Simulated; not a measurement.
# Phonons of Ge (Fd-3m, 2 atoms in the cell) against volume

Aim: how do the optical modes of Ge (Fd-3m, 2 atoms in the cell) move with volume?

Calculated with an electronic-structure code; DFT LDA, scalar-relativistic, plane waves, PAW; PAW set soft_1.

### 1. Set-up

The structure is cubic, space group Fd-3m (No. 227). Conventional cell: a = 5.658 Å, b = 5.658 Å, c = 5.658 Å, α = 90.00°, β = 90.00°, γ = 90.00°. Nearest to Ge lie 4 Ge at 2.45 Å.

### 2. Bringing the structure to rest

The cell and atoms are relaxed, since residual forces and stress would shift the frequencies.

Contents of input.yaml:

```yaml
crystal:
  lattice:
    - [0.0, 2.82891, 2.82891]
    - [2.82891, 0.0, 2.82891]
    - [2.82891, 2.82891, 0.0]
  atoms:
    - { symbol: Ge, position: [0.5, 0.5, 0.5] }
    - { symbol: Ge, position: [0.75, 0.75, 0.75] }
kpoints:
  mp_grid: { grid: [14, 14, 14] }
hamiltonian:
  xc: lda
  pseudopotentials: { kind: paw, paw: { folder: soft_1 }, xc_functional: pbe }
scf:
  occupations: { method: gaussian, width: 0.1 }
output:
  forces: true
  stress: true
  eigenvalues: true
relax:
  adjacent_minimum: "off"
  f_tol: 0.005
  max_steps: 80
  cell: { stress_tol: 0.05 }
```

Command:

```sh
$ dft run input.yaml --threads 4 --pin off --max-ram 10240MiB --backend cpu --events-out ev --progress --plain --runs-dir out
```

Numbers of over 12 decimals in the logs are rounded to 6 here.

Log:

```text
Engine: dft, x86_64-unknown-linux-gnu
Pseudopotentials: kind: paw
Pseudopotential: Ge, paw, valence charge 14, recommended cutoff 420 eV (normal), soft_1/Ge.paw
Functional definition: SPW92
  exchange = slater_x
  correlation = pw_c
Crystal: 2 atoms, lattice volume = 45.278 Å³
Basis set: ecut = 420 eV, 893 PW (Γ)
Bands: 18, of which v1, the nominal top of the filled ones, is band 14 counted from 1 (13 counted from 0)
Symmetry: 48 space group operations
Space group: Fd-3m (ITA 227), of the structure as read, at distance tolerance 3.6e-5 Å
k-points: 104 of 2744
Non-local potential: Ge, projectors of the file, l = 0: 2, l = 1: 2, l = 2: 3, l = 3: 1
PAW form: soft (Blöchl's): semilocal exchange-correlation on the pseudo side does not see the compensation charge
PAW frozen core: Ge, regenerated for the run's functional, and the local potential with it (the file was generated under x = pbe(κ = 0.804, μ = 0.219515), c = pbe(β = 0.066725))
PAW one-centre angular grid: Ge, 590 points (default); XC on 64 Gauss nodes
Initial density: superposition of atomic densities (chi_scale 0.1, normalization cell)
Initial wavefunctions: pseudopotential atomic-orbital guess
Functional: x = slater, c = lda
SCF iter   1: F=—  HF=-8431.583316 eV  |F-HF|=—  |Δ(HF+E_count)|=         —  Δρ=3.46e-2  dr2=4.97e-1  ethr=3.10e-3  ⟨swp⟩=5.6  Hψ=8832  notcnv=0
preconditioner: auto → none  [insulator: Δε(μ)=0.189 eV  Ē_g=23.401 eV  σ=0.100 eV  W_gap=0.71  n_scr=14 (ndim 8)  ℏωp=29.2 eV  f_vac=0.000  D(μ)=0.02/eV (n_scr^D=0)  ε∞_Penn≈2.6]
SCF iter   2: F=—  HF=-8431.465385 eV  |F-HF|=—  |Δ(HF+E_count)|=   1.18e-1  Δρ=1.57e-2  dr2=8.10e-2  ethr=1.77e-3  ⟨swp⟩=2.0  Hψ=3115  notcnv=0
SCF iter   3: F=—  HF=-8431.450982 eV  |F-HF|=—  |Δ(HF+E_count)|=   1.44e-2  Δρ=2.20e-3  dr2=5.58e-4  ethr=2.89e-4  ⟨swp⟩=2.0  Hψ=2703  notcnv=0
SCF iter   4: F=—  HF=-8431.451177 eV  |F-HF|=—  |Δ(HF+E_count)|=   1.95e-4  Δρ=4.87e-4  dr2=8.31e-5  ethr=1.99e-6  ⟨swp⟩=2.0  Hψ=3071  notcnv=0
SCF iter   5: F=—  HF=-8431.450957 eV  |F-HF|=—  |Δ(HF+E_count)|=   2.20e-4  Δρ=5.67e-5  dr2=7.63e-7  ethr=2.97e-7  ⟨swp⟩=2.0  Hψ=3331  notcnv=0
SCF iter   6: F=—  HF=-8431.450954 eV  |F-HF|=—  |Δ(HF+E_count)|=   3.09e-6  Δρ=3.70e-5  dr2=3.07e-7  ethr=3.57e-10  ⟨swp⟩=6.1  Hψ=8751  notcnv=0
SCF iter   7: F=-8431.450954 eV  HF=-8431.450954 eV  |F-HF|=1.15e-8  |Δ(HF+E_count)|=   3.22e-7  Δρ=4.73e-6  dr2=4.40e-9  ethr=3.57e-10  ⟨swp⟩=3.0  Hψ=7079  notcnv=0
SCF 1 converged in 7 iterations: F = -8431.450954 eV  dr2 = 4.40e-9
  greatest PAW one-centre occupation: 0.998 electrons in one spin orbital (limit 2), on the Ge atom at site 1 (counted from 0), in its partial waves of l = 2
relax step   1: F+E_penalty+E_count = -8431.45095365 eV  Δ(F+E_penalty+E_count) = +0.000e0 eV  max|allowed force component| = 9.252e-18 eV/Å  Δτ_max = 0.0000 Å  P = -1.315 GPa  Ω = 45.278 Å³  (7 SCF iters, dr2 threshold 1.00e-7 eV, accepted)
Crystal: 2 atoms, lattice volume = 44.578 Å³
Initial density: handed on by an earlier stage of this run
Initial wavefunctions: those handed on with the density
iter 1 solved again at ethr=1.26e-6 eV; its pass at ethr=3.10e-3 eV (dr2=3.53e-4 eV) is discarded
SCF iter   1: F=—  HF=-8431.454651 eV  |F-HF|=—  |Δ(HF+E_count)|=         —  Δρ=7.81e-4  dr2=3.33e-4  ethr=1.26e-6  ⟨swp⟩=2.0  Hψ=10743  notcnv=0
preconditioner: auto → Kerker (q_TF=auto, 2.525 Å⁻¹)  [metal: Δε(μ)=0.099 eV  Ē_g=23.561 eV  σ=0.100 eV  W_gap=0.48  n_scr=14 (ndim 8)  ℏωp=29.4 eV  f_vac=0.055  D(μ)=0.04/eV (n_scr^D=0)]
SCF iter   2: F=—  HF=-8431.454605 eV  |F-HF|=—  |Δ(HF+E_count)|=   4.59e-5  Δρ=5.27e-4  dr2=1.75e-4  ethr=1.19e-6  ⟨swp⟩=1.0  Hψ=1872  notcnv=0
SCF iter   3: F=—  HF=-8431.454564 eV  |F-HF|=—  |Δ(HF+E_count)|=   4.15e-5  Δρ=1.34e-4  dr2=1.44e-5  ethr=6.25e-7  ⟨swp⟩=2.3  Hψ=2266  notcnv=0
SCF iter   4: F=—  HF=-8431.454560 eV  |F-HF|=—  |Δ(HF+E_count)|=   4.02e-6  Δρ=8.48e-5  dr2=3.30e-6  ethr=5.13e-8  ⟨swp⟩=2.0  Hψ=3329  notcnv=0
SCF iter   5: F=-8431.454561 eV  HF=-8431.454561 eV  |F-HF|=1.05e-8  |Δ(HF+E_count)|=   8.03e-7  Δρ=1.37e-5  dr2=7.78e-8  ethr=7.14e-10  ⟨swp⟩=3.3  Hψ=7860  notcnv=0
SCF 2 converged in 5 iterations: F = -8431.454561 eV  dr2 = 7.78e-8
relax step   2: F+E_penalty+E_count = -8431.45456057 eV  Δ(F+E_penalty+E_count) = -3.607e-3 eV  max|allowed force component| = 1.388e-17 eV/Å  Δτ_max = 0.0000 Å  P = -0.258 GPa  Ω = 44.578 Å³  energy of the carried Pulay correction = +1.351e-4 eV  (5 SCF iters, dr2 threshold 2.00e-7 eV, accepted)
Crystal: 2 atoms, lattice volume = 44.410 Å³
iter 1 solved again at ethr=8.45e-8 eV; its pass at ethr=3.10e-3 eV (dr2=2.36e-5 eV) is discarded
SCF iter   1: F=—  HF=-8431.454730 eV  |F-HF|=—  |Δ(HF+E_count)|=         —  Δρ=1.92e-4  dr2=2.14e-5  ethr=8.45e-8  ⟨swp⟩=2.0  Hψ=10513  notcnv=0
preconditioner: auto → none  [insulator: Δε(μ)=0.108 eV  Ē_g=23.575 eV  σ=0.100 eV  W_gap=0.52  n_scr=14 (ndim 8)  ℏωp=29.5 eV  f_vac=0.058  D(μ)=0.04/eV (n_scr^D=0)  ε∞_Penn≈2.6]
SCF iter   2: F=—  HF=-8431.454725 eV  |F-HF|=—  |Δ(HF+E_count)|=   5.21e-6  Δρ=8.41e-5  dr2=3.20e-6  ethr=7.63e-8  ⟨swp⟩=1.7  Hψ=1990  notcnv=0
SCF iter   3: F=-8431.454725 eV  HF=-8431.454725 eV  |F-HF|=1.04e-7  |Δ(HF+E_count)|=   3.65e-7  Δρ=2.15e-5  dr2=6.43e-8  ethr=5.97e-10  ⟨swp⟩=3.2  Hψ=7759  notcnv=0
SCF 3 converged in 3 iterations: F = -8431.454725 eV  dr2 = 6.43e-8
relax step   3: F+E_penalty+E_count = -8431.45472465 eV  Δ(F+E_penalty+E_count) = -1.641e-4 eV  max|allowed force component| = 4.626e-17 eV/Å  Δτ_max = 0.0000 Å  P = +0.009 GPa  Ω = 44.410 Å³  energy of the carried Pulay correction = +1.678e-4 eV  (3 SCF iters, dr2 threshold 1.67e-7 eV, accepted)
Initial wavefunctions: pseudopotential atomic-orbital guess (no wavefunctions were taken with the density)
iter 1 solved again at ethr=2.02e-7 eV; its pass at ethr=3.10e-3 eV (dr2=5.66e-5 eV) is discarded
SCF iter   1: F=—  HF=-8431.454557 eV  |F-HF|=—  |Δ(HF+E_count)|=         —  Δρ=2.24e-5  dr2=5.01e-8  ethr=2.02e-7  ⟨swp⟩=2.4  Hψ=12985  notcnv=0
preconditioner: auto → none  [insulator: Δε(μ)=0.107 eV  Ē_g=23.574 eV  σ=0.100 eV  W_gap=0.52  n_scr=14 (ndim 8)  ℏωp=29.5 eV  f_vac=0.059  D(μ)=0.04/eV (n_scr^D=0)  ε∞_Penn≈2.6]
SCF iter   2: F=—  HF=-8431.454558 eV  |F-HF|=—  |Δ(HF+E_count)|=   1.02e-6  Δρ=1.03e-5  dr2=2.19e-8  ethr=1.79e-10  ⟨swp⟩=2.0  Hψ=3333  notcnv=0
SCF iter   3: F=—  HF=-8431.454558 eV  |F-HF|=—  |Δ(HF+E_count)|=   2.56e-9  Δρ=4.66e-6  dr2=3.11e-9  ethr=7.81e-11  ⟨swp⟩=2.8  Hψ=3507  notcnv=0
SCF iter   4: F=—  HF=-8431.454558 eV  |F-HF|=—  |Δ(HF+E_count)|=  5.24e-10  Δρ=4.38e-7  dr2=3.35e-11  ethr=1.11e-11  ⟨swp⟩=2.8  Hψ=3462  notcnv=0
SCF iter   5: F=-8431.454558 eV  HF=-8431.454558 eV  |F-HF|=1.82e-12  |Δ(HF+E_count)|=  2.18e-11  Δρ=3.65e-8  dr2=2.01e-13  ethr=1.00e-12  ⟨swp⟩=5.0  Hψ=7055  notcnv=0
SCF 4 converged in 5 iterations: F = -8431.454558 eV  dr2 = 2.01e-13
relax step   4: F+E_penalty+E_count = -8431.45455762 eV  Δ(F+E_penalty+E_count) = +1.670e-4 eV  max|allowed force component| = 1.388e-17 eV/Å  Δτ_max = 0.0000 Å  P = +0.008 GPa  Ω = 44.410 Å³  stress off target by 7.99e-3 GPa  SCF on the basis re-selected at this cell (its energy is not comparable with the rows above)  (5 SCF iters)
basis re-selected at this cell: Δ(F+E_penalty+E_count) = +1.670e-4 eV, ΔP = -0.001 GPa vs the last step (what re-selecting the basis moved, of the pressure what is left beyond the Pulay correction that the steps carried, after the strain that the cell walked since its last selection, with what the two solves' SCF thresholds leave and, on support functions, any second-order correction that the steps lacked; it is no m [...]
SCF converged after 5 iterations
Free energy (F): -8431.454558 eV
Harris-Foulkes:  -8431.454558 eV  (|F-HF|=1.82e-12)
Internal energy: -8431.454346 eV  (E = F + TS)
E sigma→0 (E₀):  -8431.454452 eV
Entropy (-TS):   -0.000211 eV (-0.106 meV/atom)
Fermi energy:    8.511995 eV
--- Per-component energies (eV) ---
  E_band       = -305.035525
  E_kinetic    = 187.155336
  E_local      = -4483.568791  (includes V_loc(G=0)·N_el)
  E_nonlocal   = 442.109621
  E_hartree    = 2135.896765
  E_xc         = -143.191287
  E_vxc        = -131.725126  (∫ρ·V_xc dr)
  E_paw        = -3869.139440  (= ΣΔE_a)
  E_vpaw       = -590.800097  (= ΣTr[D̂ρ^β])
  E_aug_tail   = 0.000030  (compensation charges beyond the density's cutoff)
  E_ewald      = -2704.533233
  E_core_change = 3.816653  (= ΣΔE_core)
  E_smearing   = -0.000211  (= −TS)
  E_closure    = -0.000000  (closes the sum)
  Σ components = -8431.454558   (vs F -8431.454558, Δ=0.00e0)
--- Forces (eV/Å), atoms counted from 1 ---
  atom   1  Ge    -0.00000000    -0.00000000    -0.00000000
  atom   2  Ge    -0.00000000     0.00000000     0.00000000
  max |Σ_I F_I| component: 6.48e-17 eV/Å
--- Stress (GPa, compression-positive) ---
        0.007987      -0.000000      -0.000000
       -0.000000       0.007987      -0.000000
       -0.000000      -0.000000       0.007987
  P = ⅓ Tr σ = 0.0080 GPa (0.080 kbar)
--- Band table (eV; the first three rows and the last of 104) ---
  k-point 0: bands = [... 10 lower, -4.4755, 8.4767, 8.4858, 8.4858, 8.4858, 11.0224, 11.0224, 11.0224]
  k-point 1: bands = [... 10 lower, -4.4121, 7.1506, 8.3562, 8.3562, 9.3625, 11.1943, 11.1943, 11.3005]
  k-point 2: bands = [... 10 lower, -4.2234, 5.7293, 8.0610, 8.0610, 9.4592, 11.5857, 11.5857, 12.2359]
  k-point 103: bands = [... 10 lower, -0.4280, -0.4280, 4.5128, 4.5128, 12.1310, 12.1310, 13.8650, 13.8650]
--- Relaxed structure (3 steps of the walk, 3 accepted, 1 SCFs on fresh bases) ---
  F+E_penalty+E_count = -8431.45455762 eV   max|allowed force component| = 1.388e-17 eV/Å   (the final SCF, on the basis selected at the relaxed cell)
  cell:  # Å, volume = 44.4098 Å³
    - [0, 2.810711, 2.810711]
    - [2.810711, 0, 2.810711]
    - [2.810711, 2.810711, 0]
  atoms:
    - { symbol: Ge, position: [0.5, 0.5, 0.5] }
    - { symbol: Ge, position: [0.75, 0.75, 0.75] }
```

Wall time 3.3 s (4 threads of Intel Xeon Platinum 8488C (Sapphire Rapids), shared host); peak memory 0.45 GiB.

The steps of the relaxation:

| step | energy less that of the first step (eV) | largest force component (eV/Å) | pressure (GPa) | volume (Å³) |
| --- | --- | --- | --- | --- |
| 1 | 0.0000 | 0.0000 | -1.32 | 45.28 |
| 2 | -0.0036 | 0.0000 | -0.26 | 44.58 |
| 3 | -0.0038 | 0.0000 | 0.01 | 44.41 |
| 4* | -0.0036 | 0.0000 | 0.01 | 44.41 |

Relaxation steps marked * repeat the geometry before them on a plane-wave basis chosen anew for their cell, so energy and pressure can jump there.

Forces are held to the 48 operations that the run works with; a distortion that breaks them can't arise in this run.

| conventional cell, symmetrised | before | after | change |
| --- | --- | --- | --- |
| a (Å) | 5.658 | 5.621 | -0.6 % |
| b (Å) | 5.658 | 5.621 | -0.6 % |
| c (Å) | 5.658 | 5.621 | -0.6 % |
| volume (Å³/atom) | 22.64 | 22.20 | -1.9 % |

Final coordinates:

```cif
data_structure
_symmetry_space_group_name_H-M 'P 1'
_symmetry_Int_Tables_number 1
_cell_length_a 3.9749
_cell_length_b 3.9749
_cell_length_c 3.9749
_cell_angle_alpha 60.000
_cell_angle_beta 60.000
_cell_angle_gamma 60.000
_cell_volume 44.41
loop_
_atom_site_label
_atom_site_type_symbol
_atom_site_fract_x
_atom_site_fract_y
_atom_site_fract_z
_atom_site_occupancy
Ge1 Ge 0.50000 0.50000 0.50000 1
Ge2 Ge 0.75000 0.75000 0.75000 1
```

Numbers from this step:

```yaml
pressure: 0.007987 GPa
volume_per_atom: 22.20 Å³
gap_on_the_k_mesh: 0 eV
```

In this step the volume went from 22.64 to 22.20 Å³/atom.

### 3. Tight relaxation

At this level the gap closes at Γ, and partly filled states there would soften the modes. So, after a tight relaxation on a Γ-centred mesh that is not shown, the volume is relaxed again on 12×12×12 points shifted off Γ, the mesh of all runs that follow.

input.yaml, the sections that differ from step 2:

```yaml
crystal:
  lattice:
    - [0.0, 2.8107113466, 2.8107113466]
    - [2.8107113466, 0.0, 2.8107113466]
    - [2.8107113466, 2.8107113466, 0.0]
  atoms:
    - { symbol: Ge, position: [0.5, 0.5, 0.5] }
    - { symbol: Ge, position: [0.75, 0.75, 0.75] }
kpoints:
  mp_grid: { grid: [12, 12, 12], shift: [0.5, 0.5, 0.5] }
scf:
  occupations: { method: gaussian, width: 0.015 }
relax:
  adjacent_minimum: "off"
  f_tol: 0.001
  max_steps: 60
  cell: { stress_tol: 0.01, fix: [shape] }
# hamiltonian, output: as in step 2
```

Log:

```text
[...]
k-point 181: bands = [... 10 lower, -2.2765, 0.7821, 6.2364, 6.9361, 9.3574, 12.0809, 12.4847, 15.8457]
--- Relaxed structure (2 steps of the walk, 2 accepted, 1 SCFs on fresh bases) ---
[...]
cell:  # Å, volume = 44.4113 Å³
    - [0, 2.810743, 2.810743]
    - [2.810743, 0, 2.810743]
    - [2.810743, 2.810743, 0]
  atoms:
    - { symbol: Ge, position: [0.499976, 0.499976, 0.499976] }
    - { symbol: Ge, position: [0.750024, 0.750024, 0.750024] }
[key lines of the parts left out:]
SCF converged after 6 iterations
Free energy (F): -8431.455100 eV
Fermi energy:    8.522252 eV
P = ⅓ Tr σ = 0.0007 GPa (0.007 kbar)
```

Wall time 4.3 s (4 threads); peak memory 0.49 GiB.

Little changed from the start: no atom moved by 0.005 Å and no cell edge by 0.1 %.

This step gave:

| Quantity | Value |
| --- | --- |
| pressure | 6.63e-4 GPa |
| gap on the k-mesh | 0.1678 eV |
| volume per atom | 22.21 Å³ |

The largest force component left is 0.27 meV/Å and the pressure is 0.001 GPa, within the tolerances set. The cell now holds 22.21 Å³/atom.

### 4. Modes at rest

Phonons follow from the second derivative of the energy, found here by linear response.

The modes at rest are the reference of the series.

input.yaml, the sections that differ from step 3:

```yaml
crystal:
  lattice:
    - [0.0, 2.8107426723, 2.8107426723]
    - [2.8107426723, 0.0, 2.8107426723]
    - [2.8107426723, 2.8107426723, 0.0]
  atoms:
    - { symbol: Ge, position: [0.4999761676, 0.4999761676, 0.4999761676] }
    - { symbol: Ge, position: [0.7500238324, 0.7500238324, 0.7500238324] }
output:
  eigenvalues: true
phonons:
  method: dfpt
# kpoints, hamiltonian, scf: as in step 3
# relax: removed
```

Log:

```text
[...]
Crystal: 2 atoms, lattice volume = 44.411 Å³
Basis set: ecut = 420 eV, 893 PW (Γ), exchange–correlation on 64×64×64 points (8 copies of the dense FFT grid, shifted against one another)
Bands: 18, of which v1, the nominal top of the filled ones, is band 14 counted from 1 (13 counted from 0)
Symmetry: 12 space group operations
k-points: 468 of 1728 (irreducible under 2 space group operations, time reversal used)
[...]
SCF iter   1: F=—  HF=-8431.592149 eV  |F-HF|=—  |Δ(HF+E_count)|=         —  Δρ=3.54e-2  dr2=5.09e-1  ethr=3.10e-3  ⟨swp⟩=6.0  Hψ=39352  notcnv=0
[...]
SCF iter   8: F=-8431.455100 eV  HF=-8431.455100 eV  |F-HF|=3.64e-12  |Δ(HF+E_count)|=   4.51e-9  Δρ=1.21e-7  dr2=4.28e-12  ethr=1.00e-12  ⟨swp⟩=4.3  Hψ=45088  notcnv=0
SCF 1 converged in 8 iterations: F = -8431.455100 eV  dr2 = 4.28e-12
[...]
DFPT response loops at Γ: preconditioner auto → none (the input reference at scf.mixing.eps_inf says where Resta's filter doesn't serve); β = 0.50; Broyden in place of MSR1
SCF converged after 8 iterations
Free energy (F): -8431.455100 eV
[...]
Internal energy: -8431.455100 eV  (E = F + TS)
E sigma→0 (E₀):  -8431.455100 eV
Fermi energy:    8.522252 eV
[...]
--- Band table (eV; the first three rows and the last of 468) ---
  k-point 0: bands = [... 10 lower, -4.4541, 7.7287, 8.4379, 8.4379, 9.0886, 11.0845, 11.0845, 11.1041]
  k-point 1: bands = [... 10 lower, -4.3393, 6.5394, 7.9478, 8.3614, 9.6522, 11.2056, 11.2871, 11.8371]
  k-point 2: bands = [... 10 lower, -4.0563, 4.9584, 7.4965, 8.0339, 9.5697, 11.6322, 11.8915, 12.9749]
  k-point 467: bands = [... 10 lower, -2.3337, 0.7701, 6.7979, 7.0055, 8.8595, 12.1487, 12.3051, 15.5800]
--- Phonons (Γ-DFPT): 1 representative perturbation + reference, on 468 of 1728 k-points (Σ response iterations 3) ---
  k mesh reduced under 2 symmetry operations, with k and −k counted as one. Each operation leaves every solved perturbation unchanged. A smaller set is not used because it would not reduce the number of displacements times k-points to solve
  ASR residual: 7.894e-5 → 0.000e0 eV/Å²; symmetrization residual: 1.489e-12 eV/Å²
  ASR residual per site (eV/Å²): 7.89e-5 7.89e-5
  Γ frequencies (cm⁻¹): 0.00 0.00 0.00 293.87 293.87 293.91
  non-analytic LO–TO correction: not included (Born effective charges unavailable; polar crystals: no LO–TO splitting at Γ)
```

Wall time 12 s (4 threads); peak memory 1.3 GiB; 43 s of CPU time.

The column dr2 measures how far the density is from self-consistency, as an energy; F and HF (Harris–Foulkes) agree once it is small.

Numbers from this step:

- sum-rule residual before enforcement: 7.89e-5 eV/Å²
- highest optical mode at the zone centre (no LO-TO term): 293.9 cm⁻¹
- lowest optical zone-centre mode: 293.9 cm⁻¹

Patterns of degenerate modes are one choice out of their space. Modes at Γ:

| mode | frequency (cm⁻¹) |
| --- | --- |
| 1 | 0.0 |
| 2 | 0.0 |
| 3 | 0.0 |
| 4 | 293.9 |
| 5 | 293.9 |
| 6 | 293.9 |

Displacements in mode 5 (293.9 cm⁻¹), the largest set to 1:
```
Ge1  1.00 -0.50 -0.50
Ge2 -1.00  0.50  0.50
```

Before it was imposed, the acoustic sum rule was missed by 7.9e-5 eV/Å². Small misses are needed for a sound result but don't prove that mesh and cutoff are converged. The lowest optical mode is real, 294 cm⁻¹.

### 5. Relaxation of a member: 1.02 times the volume at rest

The cell is set to 1.02 times the volume at rest, and shape and atoms relax at that volume.

input.yaml, the sections that differ from step 4:

```yaml
crystal:
  lattice:
    - [0.0, 2.8293574046, 2.8293574046]
    - [2.8293574046, 0.0, 2.8293574046]
    - [2.8293574046, 2.8293574046, 0.0]
  atoms:
    - { symbol: Ge, position: [0.4999761676, 0.4999761676, 0.4999761676] }
    - { symbol: Ge, position: [0.7500238324, 0.7500238324, 0.7500238324] }
output:
  forces: true
  stress: true
  eigenvalues: true
relax:
  adjacent_minimum: "off"
  f_tol: 0.001
  max_steps: 60
  cell: { stress_tol: 0.01, fix: [volume] }
# kpoints, hamiltonian, scf: as in step 4
# phonons: removed
```

Log:

```text
[...]
Crystal: 2 atoms, lattice volume = 45.300 Å³
Basis set: ecut = 420 eV, 893 PW (Γ)
Bands: 18, of which v1, the nominal top of the filled ones, is band 14 counted from 1 (13 counted from 0)
Symmetry: 12 space group operations
[...]
k-points: 182 of 1728
[...]
k-point 181: bands = [... 10 lower, -2.4377, 0.6081, 6.0063, 6.7046, 9.0314, 11.8087, 12.2022, 15.5441]
--- Relaxed structure (2 steps of the walk, 2 accepted, 1 SCFs on fresh bases) ---
[...]
cell:  # Å, volume = 45.2995 Å³
    - [-0.000580407, 2.829067, 2.829067]
    - [2.829067, -0.000580407, 2.829067]
    - [2.829067, 2.829067, -0.000580407]
  atoms:
    - { symbol: Ge, position: [0.499950, 0.499950, 0.499950] }
    - { symbol: Ge, position: [0.750050, 0.750050, 0.750050] }
[key lines of the parts left out:]
SCF converged after 6 iterations
Free energy (F): -8431.451249 eV
Fermi energy:    8.226210 eV
P = ⅓ Tr σ = -1.3624 GPa (-13.624 kbar)
```

It took 4.3 s on 4 threads; peak memory 0.51 GiB; 16 s of CPU time.

Little changed from the start: no atom moved by 0.005 Å and no cell edge by 0.1 %.

Numbers from this step:

* pressure: -1.362 GPa
* volume per atom: 22.65 Å³
* gap on the k-mesh: 0.1030 eV

The largest force component left is 0.78 meV/Å, at a pressure of -1.36 GPa.

(Continued in part 2 of 2.)

[Logs are printed without paths, hosts, clocks, repeated set-up lines and the standing remarks that a program may print on its own settings, such as how far it seeks lower states.]

[Hosts, paths, dates, database ids (printed as entryN), source tags and the programs' standing remarks are cut or masked in the printed files.]
